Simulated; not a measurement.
# Photoemission of amorphous ZrO2, part 5 of 7

How wide do site differences make the core lines of amorphous ZrO2?

DFT, LDA, plane-wave PAW, scalar-relativistic; PAW set soft_1.

So far. Step 5 (Dynamics at 300 K): Beyond half the shortest lattice vector, 3.9 Å, g(r) counts periodic images.

### Step 6. Relaxing the atoms

The quenched cell is relaxed to a local minimum.

input.yaml

```yaml
crystal:
  lattice:
    - [7.7870889383, 0.0, 0.0]
    - [0.0, 7.7870889383, 0.0]
    - [0.0, 0.0, 7.7870889383]
  atoms:
    - { symbol: Zr, position: [0.4401691748, 0.7062083304, 0.7820846489] }
    - { symbol: Zr, position: [0.1748677644, -0.0473342153, 0.5707227007] }
    - { symbol: Zr, position: [0.142636608, 1.3211449219, 0.9254376208] }
    - { symbol: Zr, position: [0.6811322725, 0.9693736546, 0.0231946106] }
    - { symbol: Zr, position: [0.4003468756, 0.2617649005, 0.2920804786] }
    - { symbol: Zr, position: [0.0291120037, 0.330220803, 0.4909955421] }
    - { symbol: Zr, position: [0.5902396657, 0.3364972018, 0.6823744604] }
    - { symbol: Zr, position: [0.9254743334, 0.6993578805, 0.7919446433] }
    - { symbol: Zr, position: [0.687571922, -0.0184979736, 0.5101304662] }
    - { symbol: Zr, position: [0.7605083079, 0.3795182071, 0.0822378232] }
    - { symbol: Zr, position: [0.4427459921, 0.6678846499, 0.3349937261] }
    - { symbol: Zr, position: [-0.0258207471, 0.7155156747, 0.242928152] }
    - { symbol: O, position: [-0.0874983636, 0.8432624805, 1.0250295313] }
    - { symbol: O, position: [0.6705735208, 0.8655434156, 0.7620174154] }
    - { symbol: O, position: [0.0232104875, 0.4829119021, 0.6928062546] }
    - { symbol: O, position: [0.6196111977, 0.2132018463, 0.9130821843] }
    - { symbol: O, position: [0.1344303911, 0.1633052793, 0.7096373657] }
    - { symbol: O, position: [0.5500379016, 0.4751802293, 1.2022971932] }
    - { symbol: O, position: [0.552749851, 0.5552820476, 0.5486369393] }
    - { symbol: O, position: [0.6395539726, 0.1362205258, 0.2404587375] }
    - { symbol: O, position: [0.3013010803, 0.1962693918, 0.0626601957] }
    - { symbol: O, position: [0.9012741793, 0.468129258, 0.2994297788] }
    - { symbol: O, position: [0.0196353131, 0.544744085, 0.0216121126] }
    - { symbol: O, position: [-0.0666478671, 0.1983528703, 1.0391646178] }
    - { symbol: O, position: [0.4769322347, 0.1598548241, 0.5340854517] }
    - { symbol: O, position: [-0.1941073755, 0.2023726558, 0.5603078182] }
    - { symbol: O, position: [-0.0629021117, 0.8347469718, 0.555860401] }
    - { symbol: O, position: [0.7037302625, 0.5379331585, 0.8642266674] }
    - { symbol: O, position: [1.1500880654, 0.1357965641, 1.3772417589] }
    - { symbol: O, position: [0.1992879031, 0.7848155786, 0.3273827626] }
    - { symbol: O, position: [0.3682346049, 0.4546683276, -0.1927858653] }
    - { symbol: O, position: [0.2564814848, 0.4672190864, 0.3933935096] }
    - { symbol: O, position: [0.4743905107, 0.8010482652, 0.0253673155] }
    - { symbol: O, position: [0.4273311989, 0.8603015437, 0.5416601852] }
    - { symbol: O, position: [0.1859205472, 0.7760193877, 0.7771841313] }
    - { symbol: O, position: [0.7262146608, 0.8250492311, 0.2909741486] }
kpoints:
  mp_grid: { grid: [2, 2, 2] }
scf:
  occupations: { method: fermi_dirac, width: 0.03 }
  n_extra_bands: 26
hamiltonian:
  xc: lda
  pseudopotentials: { kind: paw, paw: { folder: soft_1 }, xc_functional: pbe }
output:
  forces: true
relax:
  f_tol: 0.05
  max_steps: 60
```

Launch:

```console
$ dft run input.yaml --threads 8 --pin off --max-ram 23552MiB --backend cpu --events-out ev --progress --plain --runs-dir out
```

Numbers of over 12 decimals in the logs are rounded to 6 here.

What it wrote:

```text
[...]
Crystal: 36 atoms, lattice volume = 472.199 Å³
Basis set: ecut = 420 eV, 9171 PW (Γ)
Bands: 170, of which v1, the nominal top of the filled ones, is band 144 counted from 1 (143 counted from 0)
Symmetry: 1 space group operations
[...]
k-points: 8
[...]
SCF iter   1: F=—  HF=-62319.036828 eV  |F-HF|=—  |Δ(HF+E_count)|=         —  Δρ=5.26e-2  dr2=1.47e1  ethr=3.10e-3  ⟨swp⟩=5.0  Hψ=4624  notcnv=0  defer=8
[...]
SCF iter   9: F=-62315.028900 eV  HF=-62315.028899 eV  |F-HF|=7.22e-7  |Δ(HF+E_count)|=   8.94e-6  Δρ=3.66e-5  dr2=7.35e-6  ethr=2.17e-8  ⟨swp⟩=4.0  Hψ=4272  notcnv=0
SCF 1 converged in 9 iterations: F = -62315.028900 eV  dr2 = 7.35e-6
[...]
relax step   1: F+E_penalty+E_count = -62315.02889965 eV  Δ(F+E_penalty+E_count) = +0.000e0 eV  max|allowed force component| = 2.388e0 eV/Å  Δτ_max = 0.0000 Å  (9 SCF iters, dr2 threshold 6.25e-5 eV, accepted)
[...]
SCF iter   7: F=-62316.147361 eV  HF=-62316.147362 eV  |F-HF|=1.16e-6  |Δ(HF+E_count)|=   1.53e-6  Δρ=4.07e-5  dr2=9.14e-6  ethr=3.47e-8  ⟨swp⟩=4.0  Hψ=3923  notcnv=0
SCF 2 converged in 7 iterations: F = -62316.147361 eV  dr2 = 9.14e-6
[...]
relax step   2: F+E_penalty+E_count = -62316.14736071 eV  Δ(F+E_penalty+E_count) = -1.118e0 eV  max|allowed force component| = 9.919e-1 eV/Å  Δτ_max = 0.1961 Å  (7 SCF iters, dr2 threshold 1.00e-4 eV, accepted)
SCF iter   1: F=—  HF=-62316.903196 eV  |F-HF|=—  |Δ(HF+E_count)|=         —  Δρ=1.48e-2  dr2=7.07e-1  ethr=2.33e-3  ⟨swp⟩=5.4  Hψ=3050  notcnv=0  defer=157
[...]
SCF iter   7: F=-62316.695574 eV  HF=-62316.695574 eV  |F-HF|=1.70e-7  |Δ(HF+E_count)|=   4.31e-6  Δρ=2.70e-5  dr2=3.67e-6  ethr=1.88e-8  ⟨swp⟩=4.0  Hψ=3554  notcnv=0
SCF 3 converged in 7 iterations: F = -62316.695574 eV  dr2 = 3.67e-6
relax step   3: F+E_penalty+E_count = -62316.69557404 eV  Δ(F+E_penalty+E_count) = -5.482e-1 eV  max|allowed force component| = 3.007e-1 eV/Å  Δτ_max = 0.2000 Å  (7 SCF iters, dr2 threshold 6.15e-5 eV, accepted)
[...]
relax step   4: F+E_penalty+E_count = -62316.69949366 eV  Δ(F+E_penalty+E_count) = -3.920e-3 eV  max|allowed force component| = 3.521e-1 eV/Å  Δτ_max = 0.1937 Å  (7 SCF iters, dr2 threshold 8.31e-6 eV, accepted)
[...]
relax step   5: F+E_penalty+E_count = -62316.75504227 eV  Δ(F+E_penalty+E_count) = -5.555e-2 eV  max|allowed force component| = 7.357e-2 eV/Å  Δτ_max = 0.1200 Å  (6 SCF iters, dr2 threshold 1.14e-5 eV, accepted)
SCF iter   1: F=—  HF=-62316.757228 eV  |F-HF|=—  |Δ(HF+E_count)|=         —  Δρ=9.52e-4  dr2=3.23e-3  ethr=1.12e-5  ⟨swp⟩=2.2  Hψ=2450  notcnv=0  defer=162
[...]
SCF iter   7: F=-62316.757270 eV  HF=-62316.757270 eV  |F-HF|=1.34e-9  |Δ(HF+E_count)|=   3.26e-9  Δρ=2.09e-6  dr2=2.44e-8  ethr=3.47e-11  ⟨swp⟩=4.0  Hψ=4297  notcnv=0
SCF 6 converged in 7 iterations: F = -62316.757270 eV  dr2 = 2.44e-8
relax step   6: F+E_penalty+E_count = -62316.75727015 eV  Δ(F+E_penalty+E_count) = -2.228e-3 eV  max|allowed force component| = 1.996e-2 eV/Å  Δτ_max = 0.0135 Å  (7 SCF iters, accepted)
SCF converged after 7 iterations
Free energy (F): -62316.757270 eV
[...]
Internal energy: -62316.757270 eV  (E = F + TS)
E sigma→0 (E₀):  -62316.757270 eV
Fermi energy:    10.227280 eV
[...]
--- Forces (eV/Å), atoms counted from 1 ---
  atom   1  Zr     0.00052239    -0.00309996    -0.00814765
  atom   2  Zr    -0.00112443     0.01095484     0.01192140
  atom   3  Zr    -0.00289469    -0.01071634    -0.00842136
  atom   4  Zr    -0.00606029     0.00604819     0.00009251
  atom   5  Zr    -0.01236104     0.00669984    -0.01249252
  atom   6  Zr     0.00459215    -0.01146762    -0.00148565
  atom   7  Zr     0.00509114    -0.01435150    -0.00105626
  atom   8  Zr     0.01186301     0.00202929    -0.00028228
  atom   9  Zr     0.00252439     0.01301436     0.01014740
  atom  10  Zr     0.01707067     0.00163943     0.00497231
  atom  11  Zr    -0.00992077    -0.00522913    -0.00295184
  atom  12  Zr     0.00215781    -0.01996221    -0.00186149
  atom  13  O      0.00127537     0.00504442    -0.00049583
  atom  14  O      0.00027829    -0.00144935     0.00309005
  atom  15  O     -0.00421253     0.00104483     0.00755606
  atom  16  O     -0.00028308    -0.00364518    -0.00505437
  atom  17  O     -0.00144058    -0.00214253    -0.00109952
  atom  18  O     -0.00230267     0.00131399     0.01216141
  atom  19  O     -0.00062997     0.00098149    -0.00531599
  atom  20  O      0.00065706    -0.00490669     0.00008261
  atom  21  O      0.00270460    -0.00539041     0.00799738
  atom  22  O     -0.00203532     0.01128274    -0.00975808
  atom  23  O     -0.01064458     0.00832118     0.00498152
  atom  24  O      0.00251700     0.00626979    -0.00077272
  atom  25  O     -0.00314503    -0.00134011     0.00121974
  atom  26  O     -0.00014356    -0.00168865     0.00580755
  atom  27  O     -0.00188733    -0.00142945     0.00151366
  atom  28  O      0.00133772     0.00506983    -0.00002041
  atom  29  O     -0.00184062     0.00307761    -0.00419005
  atom  30  O      0.00367693     0.00468340    -0.00136334
  atom  31  O     -0.00565493     0.00224987    -0.00553115
  atom  32  O      0.01067849    -0.00047142     0.00407733
  atom  33  O     -0.00326859     0.00271652     0.00371987
  atom  34  O      0.00493005    -0.00133306    -0.00207436
  atom  35  O     -0.00022278    -0.00205781    -0.00123446
  atom  36  O     -0.00177197    -0.00182094    -0.00569181
  max |Σ_I F_I| component: 6.07e-5 eV/Å
--- Relaxed structure (6 steps of the walk, 6 accepted, 0 SCFs on fresh bases) ---
  F+E_penalty+E_count = -62316.75727015 eV   max|allowed force component| = 1.996e-2 eV/Å
  atoms:
    - { symbol: Zr, position: [0.459889, 0.699406, 0.785781] }
    - { symbol: Zr, position: [0.202674, -0.043616, 0.553258] }
    - { symbol: Zr, position: [0.136778, 1.325184, 0.902781] }
    - { symbol: Zr, position: [0.677272, 0.973819, 0.037549] }
    - { symbol: Zr, position: [0.388210, 0.246108, 0.282942] }
    - { symbol: Zr, position: [0.025769, 0.330952, 0.491313] }
    - { symbol: Zr, position: [0.578450, 0.330710, 0.697908] }
    - { symbol: Zr, position: [0.935618, 0.711156, 0.802734] }
    - { symbol: Zr, position: [0.687394, -0.024414, 0.503079] }
    - { symbol: Zr, position: [0.769472, 0.397935, 0.073547] }
    - { symbol: Zr, position: [0.443761, 0.649271, 0.344162] }
    - { symbol: Zr, position: [-0.035151, 0.722347, 0.262809] }
    - { symbol: O, position: [-0.094113, 0.848200, 1.038207] }
    - { symbol: O, position: [0.703505, 0.869206, 0.761459] }
    - { symbol: O, position: [0.017249, 0.490788, 0.690251] }
    - { symbol: O, position: [0.627063, 0.207149, 0.920078] }
    - { symbol: O, position: [0.124601, 0.167219, 0.695641] }
    - { symbol: O, position: [0.540812, 0.454228, 1.203087] }
    - { symbol: O, position: [0.558605, 0.551680, 0.558690] }
    - { symbol: O, position: [0.622468, 0.111279, 0.257071] }
    - { symbol: O, position: [0.296179, 0.209941, 0.056992] }
    - { symbol: O, position: [0.891308, 0.481184, 0.315517] }
    - { symbol: O, position: [0.00520799, 0.548358, 0.018205] }
    - { symbol: O, position: [-0.067170, 0.215741, 1.025142] }
    - { symbol: O, position: [0.456665, 0.155926, 0.549075] }
    - { symbol: O, position: [-0.209363, 0.212817, 0.560932] }
    - { symbol: O, position: [-0.054364, 0.854289, 0.521942] }
    - { symbol: O, position: [0.707652, 0.539783, 0.858800] }
    - { symbol: O, position: [1.151781, 0.136524, 1.368273] }
    - { symbol: O, position: [0.210717, 0.784036, 0.325196] }
    - { symbol: O, position: [0.366370, 0.459288, -0.184881] }
    - { symbol: O, position: [0.261027, 0.453109, 0.389873] }
    - { symbol: O, position: [0.488391, 0.803563, 0.022261] }
    - { symbol: O, position: [0.447492, 0.843414, 0.544749] }
    - { symbol: O, position: [0.195942, 0.790411, 0.764436] }
    - { symbol: O, position: [0.700654, 0.796889, 0.301995] }
```

Run time: 27 s. Hardware: 8 threads of Intel Xeon 6975P-C (Granite Rapids), shared host; peak memory 2.9 GiB; 3.3 min of CPU time.

Step by step:

```csv
step,energy less that of the first step (eV),largest force component (eV/Å)
1,0.0000,2.3876
2,-1.1185,0.9919
3,-1.6667,0.3007
4,-1.6706,0.3521
5,-1.7261,0.0736
6,-1.7284,0.0200
```

The atoms that moved most (Å):

```csv
atom,dx,dy,dz,length
O27,0.066,0.152,-0.264,0.312
O36,-0.199,-0.219,0.086,0.308
O20,-0.133,-0.194,0.129,0.269
O14,0.256,0.029,-0.004,0.258
Zr2,0.217,0.029,-0.136,0.257
O34,0.157,-0.132,0.024,0.206
O25,-0.158,-0.031,0.117,0.199
Zr3,-0.046,0.031,-0.176,0.185
```

This step gave:

| Property | Result |
| --- | --- |
| free energy | -62316.7573 eV |
| Fermi energy | 10.23 eV |
| gap by band count | 3.372 eV |

The relaxation ends 48 meV an atom lower, with a largest force component of 0.020 eV/Å.

(Continued in part 6 of 7.)

[Logs are printed without paths, hosts, clocks, repeated set-up lines and the standing remarks that a program may print on its own settings, such as how far it seeks lower states.]

[Hosts, paths, dates, database ids (printed as entryN), source tags and the programs' standing remarks are cut or masked in the printed files.]

[Maps of the electrostatic potential energy from the program leave out the sawtooth potential of an applied field or a dipole correction, so their vacuum need not be flat; work functions include it.]
